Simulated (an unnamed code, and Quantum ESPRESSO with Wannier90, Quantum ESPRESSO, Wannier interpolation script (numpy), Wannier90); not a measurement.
# Do two codes agree on the Hall response of free-standing square Ru monolayer, spacing 2.904 A?

The same cell of free-standing square Ru monolayer, spacing 2.904 A goes through two programs. Which numbers are robust?

Main program and level: unnamed code, and Quantum ESPRESSO with Wannier90; PBEsol, plane waves, spinors with spin–orbit coupling; Wannier interpolation.

## 1. Starting point

The cell holds 1 atom: 1 Ru. Its edges and angles: a = 2.904 Å, b = 2.904 Å, c = 14.000 Å, α = 90.0°, β = 90.0°, γ = 90.0°. model lattice. Vacuum lies along c.

 

## 2. The state with spin–orbit coupling, the unnamed code

Without spin–orbit coupling the anomalous Hall conductivity of a collinear magnet vanishes, so the run uses two-component states. It also sets the energy scale for the windows of the Wannier step. With the coupling on, the direction of the moments lowers the symmetry and decides which components may be finite. A path through the zone is solved too, as a test for the model.

Starting order: parallel moments, majority spin along (0.00, 0.00, 1.00).

input.yaml

```yaml
crystal:
  lattice:
    - [2.904, 0.0, 0.0]
    - [0.0, 2.904, 0.0]
    - [0.0, 0.0, 14.0]
  atoms:
    - { symbol: Ru, position: [0.0, 0.0, 0.5], spin: 1.5, spin_axis: [0.0, 0.0, 1.0] }
kpoints:
  mp_grid: { grid: [7, 7, 1] }
  band_path:
    path: [[0.0, 0.0, 0.0], [0.0, 0.5, 0.0], [0.5, 0.5, 0.0], [0.0, 0.0, 0.0]]
    npoints: 15
scf:
  occupations: { method: fermi_dirac, width: 0.05 }
  n_extra_bands: 12
  max_iter: 120
hamiltonian:
  xc: pbesol
  pseudopotentials: { kind: nc_fr }
magnetization:
  noncollinear: true
  spin_orbit: true
basis:
  ecutwfc: 910.0
output:
  write_bands: true
  eigenvalues: true
checkpoint:
  write: ck
```

The run is started by

```
dft run input.yaml --threads 2 --pin off --max-ram 6144MiB --backend cpu --events-out ev --progress --plain --runs-dir out
```

Numbers of over 12 decimals in the logs are rounded to 6 here.

The log of the run:

```text
Warning: basis.ecutwfc = 910 eV is below the records' recommended 1142.878222 eV, and the density's cutoff is lower with it unless basis.ecutrho_ratio is high enough to keep the records' density cutoff: compare with a run at a higher cutoff
scf.n_extra_bands = 12 over 16 filled bands (N_el = 16.0): the run solves 28 bands
Engine: dft, aarch64-unknown-linux-gnu
Pseudopotentials: kind: nc_fr
[...]
k-point 0: bands = [... 12 lower, -3.5006, -2.3104, -2.1084, -1.5380, -1.3606, -0.4237, -0.2594, -0.2001, ... 8 higher]
  k-point 1: bands = [... 12 lower, -3.2066, -2.7569, -2.1625, -1.6063, -1.4072, -1.1107, -0.3017, 0.2080, ... 8 higher]
  k-point 2: bands = [... 12 lower, -2.7028, -2.1211, -2.0980, -1.9697, -1.9603, -1.0474, -0.3521, -0.2250, ... 8 higher]
  k-point 9: bands = [... 12 lower, -2.7991, -1.9929, -1.8723, -0.6545, -0.3233, 0.6551, 2.9606, 3.6282, ... 8 higher]
[key lines of the parts left out:]
SCF converged after 12 iterations
Magnetization: |M| = 2.6225 μB,  M = (-0.0000, -0.0000, +2.6225) μB
Free energy (F): -2744.601520 eV
Fermi energy:    -1.425085 eV
```

Elapsed: 34 s, on 2 threads of Arm Neoverse V2, shared host; peak memory 0.8 GiB; 63 s of CPU time.

Read from the output:

```
Fermi energy  : -1.425 eV
magnetization : 2.622 μB
```

The run ends ferromagnetic, in the typed pattern.

The cutoff lies under the one recommended for these potentials, to save time; total energies need not be converged at it.

## 3. The Wannier set

The dense sums are done on a tight-binding model made from this coarse mesh. The frozen window covers the Fermi energy, where the model has to be best; the outer window reaches high to give the trial orbitals states to project on.

Trial orbitals: Ru 5s, Ru 5p and Ru 4d (18 spinor functions). The windows are counted from the Fermi energy of the run before: outer to 38.0 eV above it, frozen to 3.0 eV.

input.yaml, the sections that differ from step 2:

```yaml
kpoints:
  mp_grid: { grid: [7, 7, 1] }
checkpoint:
  read: ck
  post_process_only: true
output:
  wannier:
    kmesh: [5, 5, 1]
    projections:
      - { species: Ru, l: s, shell: 5 }
      - { species: Ru, l: p, shell: 5 }
      - { species: Ru, l: d, shell: 4 }
    seedname: w
    disentanglement: { window: [-5.6, 36.57], frozen_window: [-5.6, 1.57] }
# crystal, scf, hamiltonian, magnetization, basis: as in step 2
```

The log of the run:

```text
[...]
Ru: the file doesn't list 5p, so it is added from the neutral free atom
[...]
Crystal: 1 atoms, lattice volume = 118.065 Å³
Basis set: ecut = 910 eV, 7317 PW (Γ)
Bands: 28, of which v1, the nominal top of the filled ones, is band 16 counted from 1 (15 counted from 0)
Symmetry: 8 space group operations + 8 with time reversal
[...]
k-points: 10 of 49 (time reversal used)
[...]
--- Band table (eV; the first three rows and the last of 10) ---
  k-point 0: bands = [... 12 lower, -3.5006, -2.3104, -2.1084, -1.5380, -1.3606, -0.4237, -0.2594, -0.2001, ... 8 higher]
  k-point 1: bands = [... 12 lower, -3.2066, -2.7569, -2.1625, -1.6063, -1.4072, -1.1107, -0.3017, 0.2080, ... 8 higher]
  k-point 2: bands = [... 12 lower, -2.7028, -2.1211, -2.0980, -1.9697, -1.9603, -1.0474, -0.3521, -0.2250, ... 8 higher]
  k-point 9: bands = [... 12 lower, -2.7991, -1.9929, -1.8723, -0.6545, -0.3233, 0.6551, 2.9606, 3.6282, ... 8 higher]
[key lines of the parts left out:]
Magnetization: |M| = 2.6225 μB,  M = (+0.0000, -0.0000, +2.6225) μB
Free energy (F): -2744.601520 eV
Fermi energy:    -1.425085 eV
```

Wall time 4.3 min (2 threads); peak memory 1.9 GiB; 8.4 min of CPU time.

The run wrote the overlaps, projections and energies for the next step.

## 4. Sums over the zone

Now the model is summed over the zone. Several meshes show the convergence; the finer ones use the symmetry of the state to skip equivalent points.

A script picks the subspace from the projections, lowers the spread by a short descent, and takes spin and orbital operators from the orthonormalised projections. Pairs of states closer than 0.02 eV are damped in the spin and orbital sums (the key broadening serves the optics alone). Meshes are rounded to multiples of the Wannier mesh, and the results are averaged over the point group, which imposes its zeros and equalities. The tops of the windows are set anew from the energies on the Wannier mesh. The key l_leaves_out drops the listed p shells from the orbital operator. The cell holds 14.0 Å along the normal, vacuum included. Logs give S/cm of that cell; tables and results give the sheet's conductance, and components with a current or field along the normal have no meaning. The axis is that of the majority spin, which the programs print as a positive magnetization.

berry.in

```
seed = w
model = projections
fermi_energy = -1.42508
temperature = 300
threads = 2
electrons = 8
moments = -0.000 0.000 2.016
meshes = 55 55 1  120 120 1  180 180 1
reduce_mesh = true
outer_window = -5.6 36.55
frozen_window = -5.6 1.57
subspace_iterations = 15
spread_steps = 150
start = atomic
l_leaves_out = 2  # p shells of the metals
broadening = 0.05
plane = -0.5 -0.5 -0.0  1 0 0  0 1 0
plane_points = 61
node_window = 0.2
node_mesh = 14
tight_binding_limit = true
bands_file = bands.tsv
path = 0 0 0  0 0.5 0  0.5 0.5 0  0 0 0
check_window = 1.5
```

The run is started by

```
python berry.py berry.in
```

The log of the run:

```text
Wannier interpolation of Berry-phase quantities

 bands 141, functions 18, k-points 25 (5 5 1), neighbours 6
 states in the outer window: 112 to 132; frozen: 10 to 14
 subspace: Omega_I = 16.8357 A^2 after 15 iterations; least singular value of the projections 8.44e-02; spread descent 150 steps; share on the trial orbitals 0.9397
 total spread 24.1519 A^2
   n      centre (A)                     spread (A^2)
   1    0.0092    0.0771    5.9542     1.6384
   2    0.0221    0.0099    5.9540     1.4249
   3    0.0091    0.0763    8.0459     1.6385
   4    0.0221    0.0099    8.0464     1.4285
   5   -0.0304    0.0001    6.9948     2.1651
   6   -0.0756    0.0001    6.9999     2.2443
[...]
sums are averaged over 16 operations of the point group (8 with time reversal)
 Fermi level of the model for 8 electrons at 300 K: -1.4336 eV (-9 meV from the typed one)

 bands on the path within 1.5 eV of the Fermi level: miss against the run's own, r.m.s. 16.8 meV, largest 119 meV (602 levels)
 model ready after 3 s

 anomalous Hall conductivity at the Fermi level (S/cm)
   mesh            T = 0: yz          zx          xy    |  T: yz          zx          xy       seconds   points summed
   55   55    1          0.0         0.0       -77.7  |         0.0         0.0       -95.3       0.7      3025
  120  120    1          0.0         0.0       -73.5  |         0.0         0.0      -101.2       0.5      2275
  180  180    1          0.0         0.0       -77.3  |         0.0         0.0       -99.8       1.1      4750
 mesh 55 55 1: spin Hall z:xy x:yz y:zx      -1.5       0.8      11.3; orbital     473.9    -280.1     -69.4; Nernst   0.000   0.000  -0.323
 mesh 120 120 1: spin Hall z:xy x:yz y:zx      -2.7       0.8      11.3; orbital     475.2    -279.9     -69.5; Nernst   0.000   0.000  -0.207
 mesh 180 180 1: spin Hall z:xy x:yz y:zx      -2.6       0.8      11.3; orbital     474.8    -280.0     -69.5; Nernst   0.000   0.000  -0.160
 without the off-diagonal position elements, mesh 120 120 1, at T:         0.0         0.0       -94.6
 largest part removed by the averaging on the shifted mesh 55 55 1 (noise of model and mesh): ahc 0, shc 3, ohc 10

 at the Fermi level, T = 300 K: states below 8.000, density of states 2.109 /eV a cell
 anomalous Nernst conductivity yz zx xy (A/(m K)):     0.000     0.000    -0.160
 plasma energies xx yy zz (eV):    3.917    3.917    0.000
 spin moment of the model (muB):    0.000    0.000    2.563
 orbital moment about the atoms (muB):   0.0000   0.0000   0.2030
 spin Hall conductivity ((hbar/e) S/cm); rows current, columns field
   x         0.0        0.0        0.0
             0.0        0.0        0.8
             0.0      -11.3        0.0
   y         0.0        0.0       -0.8
             0.0        0.0        0.0
            11.3        0.0        0.0
   z         0.0       -2.6        0.0
             2.6        0.0        0.0
             0.0        0.0        0.0
 orbital (atom-centred) Hall conductivity ((hbar/e) S/cm); rows current, columns field
   x         0.0        0.0        0.0
             0.0        0.0     -280.0
             0.0       69.5        0.0
   y         0.0        0.0      280.0
             0.0        0.0        0.0
           -69.5        0.0        0.0
   z         0.0      474.8        0.0
          -474.8        0.0        0.0
             0.0        0.0        0.0
[...]
curvature map on 61 x 61 points: largest |Omega| x y z (A^2)        0.7        0.7        6.8

 touching points of neighbouring bands within 0.2 eV: 0 found (0 s; the search isn't exhaustive)
    k (fractional)              lower band  E-EF (eV)  Chern number

 done after 7 s
```

Run time: 7.3 s. Hardware: 2 threads; peak memory 0.27 GiB; 9.9 s of CPU time.

The model follows the run's bands within 1.5 eV of the Fermi energy to 17 meV r.m.s. and 119 meV at worst, inside the 50 and 400 meV that were set as limits.

On the meshes from coarse to fine the Hall conductance at 300 K reads -0.344, -0.366 and -0.361 e²/h. The last step changes it by about 1 %, so at the Fermi energy the sum has settled for this model.

On the meshes from coarse to fine the spin Hall component z:xy at 300 K reads -0.005, -0.010 and -0.009 (hbar/e) e²/h. The value is small.

T = 300 K, mesh [180, 180, 1]. Table of anomalous Hall conductivity, xy by shift of the Fermi energy, zero at the neutral filling:

| shift of the Fermi energy (eV) | anomalous Hall conductivity, xy (e²/h) |
| --- | --- |
| -1.50 | 0.967 |
| -1.40 | 0.08 |
| -1.35 | -0.495 |
| -1.25 | -0.813 |
| -1.20 | -0.972 |
| -1.10 | -1.43 |
| -1.00 | -1.85 |
| -0.95 | -2.19 |
| -0.85 | -3.17 |
| -0.75 | -3.55 |
| -0.70 | -3.19 |
| -0.60 | -2.71 |
| -0.55 | -2.77 |
| -0.45 | -2.26 |
| -0.35 | -1.56 |
| -0.30 | -1.27 |
| -0.20 | -1.02 |
| -0.10 | -0.733 |
| -0.05 | -0.484 |
| 0.00 | -0.361 |
| 0.05 | -0.407 |
| 0.10 | -0.422 |
| 0.20 | -0.033 |
| 0.30 | 0.125 |
| 0.35 | 0.177 |
| 0.45 | 0.348 |
| 0.55 | 0.827 |
| 0.60 | 1.17 |
| 0.70 | 1.38 |
| 0.75 | 1.58 |
| 0.85 | 0.966 |
| 0.95 | 0.745 |
| 1.00 | 0.948 |
| 1.10 | 0.682 |
| 1.20 | 0.239 |
| 1.25 | 0.244 |
| 1.35 | 0.116 |
| 1.40 | 0.083 |
| 1.50 | 0.062 |

T = 300 K, mesh [180, 180, 1]. Table of spin Hall conductivity, z:xy by shift of the Fermi energy, zero at the neutral filling:

shift of the Fermi energy (eV), spin Hall conductivity, z:xy ((hbar/e) e²/h) and a bar from the least value:
```
    -1.50     -0.423 ####
    -1.35     -0.276 ########
    -1.20     -0.109 ###########
    -1.05      0.133 #################
    -0.95      0.414 #######################
    -0.80      0.332 #####################
    -0.65     -0.625 
    -0.50     -0.596 #
    -0.35     -0.338 ######
    -0.20     -0.160 ##########
    -0.05     -0.022 #############
     0.00     -0.009 #############
     0.05     -0.038 #############
     0.20     -0.098 ###########
     0.35      0.072 ###############
     0.50      0.274 ####################
     0.65      0.654 ############################
     0.80      0.752 ##############################
     0.95      0.384 ######################
     1.05      0.418 #######################
     1.20      0.010 ##############
     1.35      0.065 ###############
     1.50      0.090 ################
```

## 5. SCF on spinors, Quantum ESPRESSO

The second program starts from the same cell and the same pattern of moments (typed as fractions of the valence charge, somewhat larger).

Starting order: parallel moments, majority spin along (0.00, 0.00, 1.00).

scf.in

```
&control
  calculation = 'scf', prefix = 'w', outdir = './tmp', pseudo_dir = './pseudo'
/
&system
  ibrav = 0, nat = 1, ntyp = 1
  ecutwfc = 71
  occupations = 'smearing', smearing = 'fd', degauss = 0.003675
  nbnd = 29
  noncolin = .true., lspinorb = .true.
  starting_magnetization(1) = 0.141, angle1(1) = 0.0000, angle2(1) = 0.0000
/
&electrons
  conv_thr = 1e-09, mixing_beta = 0.4, mixing_mode = 'plain', electron_maxstep = 100
/
CELL_PARAMETERS angstrom
 2.90400000 0.00000000 0.00000000
 0.00000000 2.90400000 0.00000000
 0.00000000 0.00000000 14.00000000
ATOMIC_SPECIES
 Ru 1.0 Ru.upf
ATOMIC_POSITIONS crystal
 Ru 0.00000000 0.00000000 0.50000000
K_POINTS automatic
 7 7 1 0 0 0
```

The run is started by

```
OMP_NUM_THREADS=1 mpirun -n 2 pw.x -nk 2 -in scf.in > scf.out
```

The log of the run:

```text
[excerpt: banner, timings and solver notes left out]
Program PWSCF v.7.5 starts
     bravais-lattice index     =            0
     lattice parameter (alat)  =       5.4878  a.u.
     unit-cell volume          =     796.7423 (a.u.)^3
     number of atoms/cell      =            1
     number of atomic types    =            1
     number of electrons       =        16.00
     number of Kohn-Sham states=           29
[...]
Called by *egterg:
     Called by h_psi:
     General routines
     Parallel routines
=------------------------------------------------------------------------------=
   JOB DONE.
=------------------------------------------------------------------------------=
=------------------------------------------------------------------------------=
   JOB DONE.
=------------------------------------------------------------------------------=
[key lines of the parts left out:]
total magnetization       =    -0.00     0.00     2.63 Bohr mag/cell
!    total energy              =    -201.72671869 Ry
the Fermi energy is    -1.4265 ev
convergence has been achieved in  12 iterations
```

Numbers from this step:

```
Fermi energy           : -1.427 eV
magnetization          : 0, 0, 2.63 μB
absolute magnetization : 2.65 μB
```

The run ends ferromagnetic, in the typed pattern.

## 6. Non-self-consistent run

This interface needs every point of a uniform mesh, without symmetry, and many empty states for the outer window.

nscf.in

```
&control
  calculation = 'nscf', prefix = 'w', outdir = './tmp', pseudo_dir = './pseudo', verbosity = 'low'
/
&system
  ibrav = 0, nat = 1, ntyp = 1
  ecutwfc = 71
  occupations = 'smearing', smearing = 'fd', degauss = 0.003675
  nbnd = 89
  noncolin = .true., lspinorb = .true.
  starting_magnetization(1) = 0.141, angle1(1) = 0.0000, angle2(1) = 0.0000
  nosym = .true., noinv = .true.
/
&electrons
  conv_thr = 1e-09, mixing_beta = 0.4, mixing_mode = 'plain', electron_maxstep = 100, diago_full_acc = .true.
/
CELL_PARAMETERS angstrom
 2.90400000 0.00000000 0.00000000
 0.00000000 2.90400000 0.00000000
 0.00000000 0.00000000 14.00000000
ATOMIC_SPECIES
 Ru 1.0 Ru.upf
ATOMIC_POSITIONS crystal
 Ru 0.00000000 0.00000000 0.50000000
K_POINTS crystal
25
 0.0000000000 0.0000000000 0.0000000000 0.04000000
 0.0000000000 0.2000000000 0.0000000000 0.04000000
 0.0000000000 0.4000000000 0.0000000000 0.04000000
 ... (the rest of the uniform mesh)
```

The run is started by

```
OMP_NUM_THREADS=1 mpirun -n 2 pw.x -nk 2 -in nscf.in > nscf.out
```

The log of the run:

```text
[excerpt: banner, timings and solver notes left out]
[banner, memory and clock lines left out]
     bravais-lattice index     =            0
     lattice parameter (alat)  =       5.4878  a.u.
     unit-cell volume          =     796.7423 (a.u.)^3
     number of atoms/cell      =            1
     number of atomic types    =            1
     number of electrons       =        16.00
     number of Kohn-Sham states=           89
     kinetic-energy cutoff     =      71.0000  Ry
     charge density cutoff     =     284.0000  Ry
[...]
19.1427  19.6174  19.6677  19.7326  19.8411  19.8764  19.9310  20.0456
    20.5789  20.9413  21.0060  21.4959  21.7744  22.0044  22.0823  22.3385
    22.7343  22.8651  23.7930  24.1927  24.2244  24.6137  25.1408  25.2309
    25.3822  25.4293  25.6791  25.6919  25.9465  26.2329  26.4276  26.4605
    26.5265
     the Fermi energy is    -1.3935 ev
     (compare with:    -1.4265 eV, computed in scf)
     XML data file, pseudopotentials, collected wavefunctions
```

## 7. The interface to Wannier90

Overlaps between neighbouring points give spreads and the position operator; the spin matrices serve the spin current.

pw2wan.in

```
&inputpp
  outdir = './tmp', prefix = 'w', seedname = 'w'
  write_mmn = .true., write_amn = .true., write_spn = .true., spn_formatted = .true.
/
```

The run is started by

```
OMP_NUM_THREADS=1 mpirun -n 2 pw2wannier90.x -in pw2wan.in > pw2wannier90.out
```

The log of the run:

```text
[excerpt: banner, timings and solver notes left out]
[banner, memory and clock lines left out]
     Reading nscf_save data
     ./tmp/w.save/
     IMPORTANT: XC functional enforced from input :
     Exchange-correlation= PBESOL
                           (   1   4  10   8   0   0   0)
     Any further DFT definition will be discarded
     Please, verify this is what you really want
     Reading collected, re-writing distributed wavefunctions
      Spin CASE ( non-collinear )
  Wannier mode is: standalone
  -----------------
  *** Reading nnkp
  -----------------
[...]
0.000000    0.000000    2.410468  1  1  1    1.000000
[... cut ...]
  *** Compute  A projections
  Number of local k points =       25
  AMN calculated
  ---------------
  *** Compute  M
  ---------------
  Number of local k points =       25
  MMN calculated
  ------------------
  *** Compute  Spin
  ------------------
  Number of local k points =       25
  SPIN calculated
  *** Orbital terms are not computed
  *** SHC terms are not computed
  ----------------
  *** Write bands
  ----------------
  *** Plot info is not printed
  *** Parity info is not printed
  ------------
  *** Stop pp
  ------------
     Internal routines:
     Internal routines:
```

(Part 1 of 2 ends here.)

[Logs and program files are shortened in this print: banners, set-up blocks, solver, clock and traceback lines can be left out without a mark of their own.]

[Logs are printed without paths, hosts, clocks, repeated set-up lines and the standing remarks that a program may print on its own settings, such as how far it seeks lower states.]

[Hosts, paths, dates, database ids (printed as entryN), source tags and the programs' standing remarks are cut or masked in the printed files.]

[Where a cell is said to come from a database of computed structures, the database is the Materials Project.]

[Lattice constants of own cells that a recipe calls measured were typed without a cited source.]
